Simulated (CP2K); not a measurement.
Two runs for the C K edge of imidazole. Run A: CP2K XAS_TDP, all-electron GAPW, PBEh(45%), aug-cc-pVDZ, TDA, no relativity. Run B differs in one setting.

First lines with a strength over 0.0015. A:

| atom | energy (eV) | states | strength, one atom |
| --- | --- | --- | --- |
| C1 (bonded to C, N and H) | 282.58 | 1 | 0.0537 |
|  | 284.56 | 1 | 0.0018 |
|  | 284.61 | 1 | 0.0051 |
|  | 285.09 | 1 | 0.0049 |
|  | 286.00 | 1 | 0.0021 |
| C2 (bonded to C, N and H) | 282.71 | 1 | 0.0515 |
|  | 284.56 | 1 | 0.0101 |
|  | 285.45 | 1 | 0.0036 |
|  | 285.71 | 1 | 0.0017 |
|  | 286.40 | 1 | 0.0030 |
| C4 (bonded to 2 N and H) | 282.86 | 1 | 0.0571 |
|  | 285.34 | 1 | 0.0092 |
|  | 286.24 | 1 | 0.0049 |
|  | 287.08 | 1 | 0.0048 |
|  | 288.28 | 1 | 0.0124 |

B:

| atom | energy (eV) | states | strength, one atom |
| --- | --- | --- | --- |
| C1 (bonded to C, N and H) | 286.53 | 1 | 0.0627 |
|  | 289.49 | 1 | 0.0149 |
|  | 290.26 | 1 | 0.0028 |
|  | 291.11 | 1 | 0.0039 |
|  | 291.16 | 1 | 0.0022 |
| C2 (bonded to C, N and H) | 286.70 | 1 | 0.0599 |
|  | 289.35 | 1 | 0.0186 |
|  | 290.42 | 1 | 0.0068 |
|  | 291.13 | 1 | 0.0033 |
|  | 291.41 | 1 | 0.0028 |
| C4 (bonded to 2 N and H) | 286.70 | 1 | 0.0659 |
|  | 290.19 | 1 | 0.0181 |
|  | 291.27 | 1 | 0.0061 |
|  | 291.99 | 1 | 0.0033 |
|  | 292.14 | 1 | 0.0046 |

Which was it: the functional, scalar relativity switched on, GW2X switched on, the basis?

The functional (functional from PBEh(45%) to PBEh(60%); the lines alone don't name the new value). A functional moves all lines by electronvolts and changes their spacings and strengths. Against PBEh(45%) in aug-cc-pVDZ, the leading lines move by +3.95 eV (C1, to 286.53), +3.99 eV (C2, to 286.70) and +3.84 eV (C4, to 286.70); the strength of C1's goes from 0.0537 to 0.0627. The next line of C1 over the strength cut lies 2.96 eV higher, against 1.98.

What the underlying runs cost (CP2K, core-level spectrum, C3H4N2, 9 atoms, basis aug-cc-pVDZ), all on 2 threads of Arm Neoverse V1, shared host:

| level | wall time |
| --- | --- |
| PBEh(45%), all-electron | 72 s |
| PBEh(60%), all-electron | 71 s |

[Hosts, paths, dates, database ids (printed as entryN), source tags and the programs' standing remarks are cut or masked in the printed files.]
